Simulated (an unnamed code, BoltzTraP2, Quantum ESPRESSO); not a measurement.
# Quantum ESPRESSO and the unnamed code on the carriers of SnO2 (invented, CdI2 type)

Wanted: the same band-edge quantities of SnO2 (invented, CdI2 type) from two programs at one cell.

Calculated with Quantum ESPRESSO 7.5 and the unnamed code; DFT LDA, scalar-relativistic, plane waves, PseudoDojo norm-conserving pseudopotentials.

## Step 1: Starting point

The structure is trigonal, space group P-3m1 (No. 164). The conventional cell has a = 3.181 Å, b = 3.181 Å, c = 4.452 Å, α = 90.00°, β = 90.00°, γ = 120.00°. Sn has 6 O at 2.09 Å nearest. O has 3 Sn at 2.09 Å nearest. Farther neighbours and most contacts between anions are not listed.

## Step 2: Ground state, Quantum ESPRESSO

The self-consistent density of the unstrained cell, on which its band runs build.

Contents of scf.in:

```
 &control
    calculation='scf',
    prefix='x',
    outdir='./tmp',
    pseudo_dir='./pseudo',
    tprnfor=.true.,
    tstress=.true.,
 /
 &system
    ibrav=0,
    nat=3,
    ntyp=2,
    ecutwfc=84.0,
    occupations='fixed',
    nbnd=15,
 /
 &electrons
    conv_thr=1.0d-12,
    mixing_beta=0.7,
    electron_maxstep=100,
 /
ATOMIC_SPECIES
 Sn    118.7100  Sn.upf
 O      15.9990  O.upf
CELL_PARAMETERS angstrom
     3.180976708    0.000000000    0.000000000
    -1.590488354    2.754806638    0.000000000
     0.000000000    0.000000000    4.451571039
ATOMIC_POSITIONS crystal
 Sn     0.000000000   0.000000000   0.000000000
 O      0.333333333   0.666666667   0.221832380
 O      0.666666667   0.333333333   0.778167620
K_POINTS automatic
 9 9 4 0 0 0
```

Command:

```console
$ OMP_NUM_THREADS=1 mpirun -n 4 pw.x -nk 4 -in scf.in > scf.out
```

The program printed:

```text
Program PWSCF v.7.5

     This program is part of the open-source Quantum ESPRESSO suite
     for quantum simulation of materials; please cite
         "P. Giannozzi et al., J. Phys.:Condens. Matter 21 395502 (2009);
         "P. Giannozzi et al., J. Phys.:Condens. Matter 29 465901 (2017);
         "P. Giannozzi et al., J. Chem. Phys. 152 154105 (2020);
     in publications or presentations arising from this work. More details at

     Message from routine setup:
     using ibrav=0 with symmetry is DISCOURAGED, use correct ibrav instead

     G-vector sticks info
     --------------------
     sticks:   dense  smooth     PW     G-vecs:    dense   smooth      PW
     Sum         847     847    253                27403    27403    4467

     Using Slab Decomposition

     bravais-lattice index     =            0
     lattice parameter (alat)  =       6.0112  a.u.
     unit-cell volume          =     263.2458 (a.u.)^3
     number of atoms/cell      =            3
     number of atomic types    =            2
     number of electrons       =        26.00
     number of Kohn-Sham states=           15
     kinetic-energy cutoff     =      84.0000  Ry
     charge density cutoff     =     336.0000  Ry
     scf convergence threshold =      1.0E-12
     mixing beta               =       0.7000
     number of iterations used =            8  plain     mixing
     Exchange-correlation= SLA  PW   NOGX NOGC
                           (   1   4   0   0   0   0   0)

     celldm(1)=   6.011175  celldm(2)=   0.000000  celldm(3)=   0.000000
     celldm(4)=   0.000000  celldm(5)=   0.000000  celldm(6)=   0.000000

     crystal axes: (cart. coord. in units of alat)
               a(1) = (   1.000000   0.000000   0.000000 )
               a(2) = (  -0.500000   0.866025   0.000000 )
               a(3) = (   0.000000   0.000000   1.399435 )

     reciprocal axes: (cart. coord. in units 2 pi/alat)
               b(1) = (  1.000000  0.577350 -0.000000 )
               b(2) = (  0.000000  1.154701  0.000000 )
               b(3) = (  0.000000 -0.000000  0.714574 )

     PseudoPot. # 1 for Sn read from file:
     ./pseudo/Sn.upf
     Pseudo is Norm-conserving + core correction, Zval = 14.0
     Using radial grid of 1608 points,  6 beta functions with:
                l(1) =   0
                l(2) =   0
                l(3) =   1
                l(4) =   1
                l(5) =   2
                l(6) =   2

     PseudoPot. # 2 for O  read from file:
     ./pseudo/O.upf
     Pseudo is Norm-conserving + core correction, Zval =  6.0
     Using radial grid of  926 points,  5 beta functions with:
                l(1) =   0
                l(2) =   0
                l(3) =   1
                l(4) =   1
                l(5) =   2

     atomic species   valence    mass     pseudopotential
     Sn               14.00   118.71000     Sn( 1.00)
     O                 6.00    15.99900     O ( 1.00)

     12 Sym. Ops., with inversion, found

   Cartesian axes

     site n.     atom                  positions (alat units)
         1        Sn     tau(   1) = (   0.0000000   0.0000000   0.0000000  )
         2        O      tau(   2) = (  -0.0000000   0.5773503   0.3104401  )
         3        O      tau(   3) = (   0.5000000   0.2886751   1.0889952  )

     number of k points=    43
                       cart. coord. in units 2pi/alat
        k(    1) = (   0.0000000   0.0000000   0.0000000), wk =   0.0061728
        k(    2) = (   0.0000000   0.0000000   0.1786435), wk =   0.0123457
        k(    3) = (   0.0000000   0.0000000  -0.3572870), wk =   0.0061728
        k(    4) = (   0.0000000   0.1283001   0.0000000), wk =   0.0370370
        k(    5) = (   0.0000000   0.1283001   0.1786435), wk =   0.0370370
        k(    6) = (   0.0000000   0.1283001  -0.3572870), wk =   0.0370370
        k(    7) = (   0.0000000   0.2566001   0.0000000), wk =   0.0370370
        k(    8) = (   0.0000000   0.2566001   0.1786435), wk =   0.0370370
        k(    9) = (   0.0000000   0.2566001  -0.3572870), wk =   0.0370370
        k(   10) = (   0.0000000   0.3849002   0.0000000), wk =   0.0370370
        k(   11) = (   0.0000000   0.3849002   0.1786435), wk =   0.0370370
        k(   12) = (   0.0000000   0.3849002  -0.3572870), wk =   0.0370370
        k(   13) = (   0.0000000   0.5132002   0.0000000), wk =   0.0370370
        k(   14) = (   0.0000000   0.5132002   0.1786435), wk =   0.0370370
        k(   15) = (   0.0000000   0.5132002  -0.3572870), wk =   0.0370370
        k(   16) = (   0.1111111   0.1924501   0.0000000), wk =   0.0370370
[...]
k(   36) = (   0.3333333   0.5773503  -0.3572870), wk =   0.0123457
        k(   37) = (   0.0000000   0.1283001  -0.1786435), wk =   0.0370370
        k(   38) = (   0.0000000   0.2566001  -0.1786435), wk =   0.0370370
        k(   39) = (   0.0000000   0.3849002  -0.1786435), wk =   0.0370370
        k(   40) = (   0.0000000   0.5132002  -0.1786435), wk =   0.0370370
        k(   41) = (  -0.1111111   0.3207501  -0.1786435), wk =   0.0740741
        k(   42) = (  -0.1111111   0.4490502  -0.1786435), wk =   0.0740741
        k(   43) = (  -0.2222222   0.5132002  -0.1786435), wk =   0.0740741

     Dense  grid:    27403 G-vectors     FFT dimensions: (  36,  36,  50)

     Initial potential from superposition of free atoms

     starting charge      25.9988, renormalised to      26.0000
     Starting wfcs are   17 randomized atomic wfcs

     per-process dynamical memory:    27.7 Mb

     Self-consistent Calculation

     iteration #  1     ecut=    84.00 Ry     beta= 0.70
     Davidson diagonalization with overlap
     ethr =  1.00E-02,  avg # of iterations =  2.0

     total energy              =    -222.83772030 Ry
     estimated scf accuracy    <       0.75236259 Ry

     iteration #  2     ecut=    84.00 Ry     beta= 0.70
     Davidson diagonalization with overlap
     ethr =  2.89E-03,  avg # of iterations =  2.5

     total energy              =    -223.04638173 Ry
     estimated scf accuracy    <       0.82050946 Ry

     iteration #  3     ecut=    84.00 Ry     beta= 0.70
     Davidson diagonalization with overlap
     ethr =  2.89E-03,  avg # of iterations =  2.0

     total energy              =    -223.19411079 Ry
     estimated scf accuracy    <       0.00375941 Ry

     iteration #  4     ecut=    84.00 Ry     beta= 0.70
     Davidson diagonalization with overlap
     ethr =  1.45E-05,  avg # of iterations =  4.7

     total energy              =    -223.19648232 Ry
     estimated scf accuracy    <       0.00405267 Ry

     iteration #  5     ecut=    84.00 Ry     beta= 0.70
[...]
End of self-consistent calculation

          k = 0.0000 0.0000 0.0000 (  3403 PWs)   bands (ev):

   -12.4662 -12.2310 -12.2310 -11.9440 -11.9440 -10.5262  -8.3732   3.5184
     6.1192   6.1192   6.5284   6.5284   7.5510   9.4733  13.4050

          k = 0.0000 0.0000 0.1786 (  3463 PWs)   bands (ev):

   -12.4617 -12.2309 -12.2309 -11.9445 -11.9445 -10.4370  -8.5095   3.8066
     6.0786   6.0786   6.5857   6.5857   6.6570  10.3840  13.3309

          k = 0.0000 0.0000-0.3573 (  3432 PWs)   bands (ev):

   -12.4573 -12.2308 -12.2308 -11.9450 -11.9450 -10.3341  -8.6588   4.2302
     5.8734   6.0458   6.0458   6.6354   6.6354  11.1406  13.1409

          k = 0.0000 0.1283 0.0000 (  3407 PWs)   bands (ev):

   -12.4166 -12.3175 -12.1982 -11.9800 -11.9471 -10.4405  -8.1677   3.3985
     5.3012   5.7253   6.2733   6.7421   7.6060  10.2716  13.9182

          k = 0.0000 0.1283 0.1786 (  3422 PWs)   bands (ev):

   -12.4158 -12.3171 -12.1983 -11.9815 -11.9476 -10.3497  -8.2988   3.5292
     5.5750   5.8022   5.9467   6.6633   7.1937  10.8988  13.7836

          k = 0.0000 0.1283-0.3573 (  3410 PWs)   bands (ev):

   -12.4112 -12.3196 -12.1981 -11.9827 -11.9482 -10.2529  -8.4358   3.7530
     5.3622   5.7723   6.1396   6.7126   6.7489  11.5053  13.5121

          k = 0.0000 0.2566 0.0000 (  3411 PWs)   bands (ev):

   -12.6387 -12.2033 -12.1232 -12.0274 -11.9454 -10.1608  -7.7129   2.7207
     4.3995   5.0972   5.7013   6.9350   7.5835  11.6774  14.8920

          k = 0.0000 0.2566 0.1786 (  3422 PWs)   bands (ev):

   -12.6461 -12.2011 -12.1237 -12.0293 -11.9457 -10.0672  -7.8323   2.6126
     4.7778   5.1968   5.5782   6.8113   7.3380  11.9005  14.7063

          k = 0.0000 0.2566-0.3573 (  3434 PWs)   bands (ev):

   -12.6468 -12.2013 -12.1237 -12.0301 -11.9463  -9.9912  -7.9320   2.6924
     4.3363   5.2255   6.3934   6.7864   6.8143  12.2418  14.1786

          k = 0.0000 0.3849 0.0000 (  3415 PWs)   bands (ev):

   -12.9177 -12.1175 -12.0729 -11.9872 -11.9057  -9.7088  -7.3072   1.6625
     3.7820   4.5311   5.5436   7.0362   7.4225  12.7261  15.0511

          k = 0.0000 0.3849 0.1786 (  3424 PWs)   bands (ev):

   -12.9258 -12.1183 -12.0738 -11.9864 -11.9058  -9.6245  -7.3975   1.5702
     3.7731   4.6297   5.7832   6.8974   7.2805  12.6041  15.1590

          k = 0.0000 0.3849-0.3573 (  3436 PWs)   bands (ev):

   -12.9280 -12.1202 -12.0744 -11.9841 -11.9060  -9.5772  -7.4426   1.6103
     3.3524   4.6945   6.5150   6.8134   6.9474  12.7726  14.4739

          k = 0.0000 0.5132 0.0000 (  3436 PWs)   bands (ev):

   -13.0823 -12.1324 -12.0651 -11.9034 -11.8530  -9.3001  -7.1369   0.9953
     3.3252   4.1996   5.6979   7.0783   7.2174  13.0341  15.1075

          k = 0.0000 0.5132 0.1786 (  3422 PWs)   bands (ev):

   -13.0886 -12.1340 -12.0662 -11.9006 -11.8530  -9.2456  -7.1738   0.9485
     3.0873   4.2899   6.0018   6.9423   7.2339  12.8926  14.9589

          k = 0.0000 0.5132-0.3573 (  3424 PWs)   bands (ev):

   -13.0926 -12.1358 -12.0671 -11.8971 -11.8531  -9.2134  -7.1820   0.9518
     2.7373   4.3754   6.5135   6.8192   7.0949  12.9378  14.5082

          k = 0.1111 0.1925 0.0000 (  3407 PWs)   bands (ev):

   -12.5084 -12.3397 -12.1091 -12.0163 -11.9508 -10.2454  -7.8448   2.9890
     4.8106   4.8119   6.4454   6.4710   7.6067  11.3225  14.7529

          k = 0.1111 0.1925 0.1786 (  3422 PWs)   bands (ev):

[...]
k = 0.1111 0.1925-0.3573 (  3436 PWs)   bands (ev):

[...]
k = 0.1111 0.3208 0.0000 (  3414 PWs)   bands (ev):

[...]
k = 0.1111 0.3208 0.1786 (  3422 PWs)   bands (ev):

[...]
k = 0.1111 0.3208-0.3573 (  3432 PWs)   bands (ev):

[...]
k = 0.1111 0.4491 0.0000 (  3424 PWs)   bands (ev):

[...]
k = 0.1111 0.4491 0.1786 (  3419 PWs)   bands (ev):

[...]
k = 0.1111 0.4491-0.3573 (  3418 PWs)   bands (ev):

[...]
k = 0.1111 0.5774 0.0000 (  3432 PWs)   bands (ev):

[...]
k = 0.1111 0.5774 0.1786 (  3429 PWs)   bands (ev):

[...]
k = 0.1111 0.5774-0.3573 (  3412 PWs)   bands (ev):

[...]
k = 0.2222 0.3849 0.0000 (  3429 PWs)   bands (ev):

[...]
k = 0.2222 0.3849 0.1786 (  3409 PWs)   bands (ev):

[...]
k = 0.2222 0.3849-0.3573 (  3416 PWs)   bands (ev):

[...]
k = 0.2222 0.5132 0.0000 (  3437 PWs)   bands (ev):

[...]
k = 0.2222 0.5132 0.1786 (  3416 PWs)   bands (ev):

[...]
k = 0.2222 0.5132-0.3573 (  3412 PWs)   bands (ev):

[...]
k = 0.3333 0.5774 0.0000 (  3411 PWs)   bands (ev):

[...]
k = 0.3333 0.5774 0.1786 (  3429 PWs)   bands (ev):

[...]
k = 0.3333 0.5774-0.3573 (  3408 PWs)   bands (ev):

   -12.6972 -12.6972 -11.9997 -11.9997 -11.9127  -7.8627  -7.8627   0.7843
     3.3856   3.3856   4.3280   7.5277   7.5277  13.9479  16.4007

          k = 0.0000 0.1283-0.1786 (  3422 PWs)   bands (ev):

   -12.4119 -12.3201 -12.1980 -11.9812 -11.9477 -10.3550  -8.2938   3.5937
     5.1981   5.7009   6.4154   6.7860   7.0310  10.8953  13.7661

          k = 0.0000 0.2566-0.1786 (  3422 PWs)   bands (ev):

   -12.6395 -12.2036 -12.1232 -12.0283 -11.9459 -10.0921  -7.8054   2.8056
     4.1026   5.1224   6.1333   6.9136   7.2892  11.9688  14.4464

          k = 0.0000 0.3849-0.1786 (  3424 PWs)   bands (ev):

   -12.9199 -12.1195 -12.0734 -11.9849 -11.9060  -9.6649  -7.3485   1.6965
     3.3696   4.5890   6.0110   6.9589   7.3720  12.8812  14.4207

          k = 0.0000 0.5132-0.1786 (  3422 PWs)   bands (ev):

   -13.0863 -12.1343 -12.0660 -11.8999 -11.8531  -9.2691  -7.1438   0.9850
     2.9606   4.2772   6.0381   6.9624   7.3087  13.0597  14.5722

          k =-0.1111 0.3208-0.1786 (  3422 PWs)   bands (ev):

   -12.7658 -12.2596 -12.0621 -12.0127 -11.9190  -9.7593  -7.5176   2.0903
     3.6175   4.8087   6.0471   6.6270   7.4464  12.6566  14.9312

          k =-0.1111 0.4491-0.1786 (  3419 PWs)   bands (ev):

   -12.9732 -12.1979 -12.0980 -11.9529 -11.8719  -9.2506  -7.2458   1.2047
     3.1299   4.2900   5.8621   6.7822   7.4310  13.2417  14.9093

          k =-0.2222 0.5132-0.1786 (  3416 PWs)   bands (ev):

   -12.8914 -12.4335 -12.0615 -11.9612 -11.8909  -8.5698  -7.4035   0.8096
     3.2593   3.8765   5.1629   6.8991   7.3926  13.6727  16.0986

     highest occupied, lowest unoccupied level (ev):     7.6067    9.4733

!    total energy              =    -223.19683641 Ry
     estimated scf accuracy    <          7.8E-13 Ry

     The total energy is the sum of the following terms:
     one-electron contribution =     -81.26131733 Ry
     hartree contribution      =      59.07748021 Ry
     xc contribution           =     -60.09414785 Ry
     ewald contribution        =    -140.91885145 Ry

     convergence has been achieved in  12 iterations

     Forces acting on atoms (cartesian axes, Ry/au):

     atom    1 type  1   force =     0.00000000    0.00000000    0.00000000
     atom    2 type  2   force =     0.00000000   -0.00000000    0.00000126
     atom    3 type  2   force =    -0.00000000    0.00000000   -0.00000126

     Total force =     0.000002     Total SCF correction =     0.000001
     SCF correction compared to forces is large: reduce conv_thr to get better values

     Computing stress (Cartesian axis) and pressure

          total   stress  (Ry/bohr**3)                   (kbar)     P=       -0.40
  -0.00000259   0.00000000   0.00000000           -0.38        0.00        0.00
   0.00000000  -0.00000259   0.00000000            0.00       -0.38        0.00
   0.00000000   0.00000000  -0.00000294            0.00        0.00       -0.43

     Writing all to output data dir ./tmp/x.save/ :
     XML data file, charge density, pseudopotentials, collected wavefunctions

   JOB DONE.
```

Elapsed: 11 s, on 4 MPI ranks of Arm Neoverse V1, shared host; peak memory 0.08 GiB.

A gap read on the k-mesh alone can miss the band edges.

This step gave:

```
free energy                  : -3036.7477 eV
energy per atom              : -1012.2492 eV
volume per atom              : 13.00 Å³
pressure                     : -0.03967 GPa
gap on the ground-state mesh : 1.867 eV
```

At this level the gap is 1.87 eV on the k-mesh of the self-consistent run, which can miss the band edges.

(Continued in part 2 of 4.)

[Launcher and loader lines and one remark on files are left out of these logs.]

[Logs are printed without paths, hosts, clocks, repeated set-up lines and the standing remarks that a program may print on its own settings, such as how far it seeks lower states.]

[Hosts, paths, dates, database ids (printed as entryN), source tags and the programs' standing remarks are cut or masked in the printed files.]
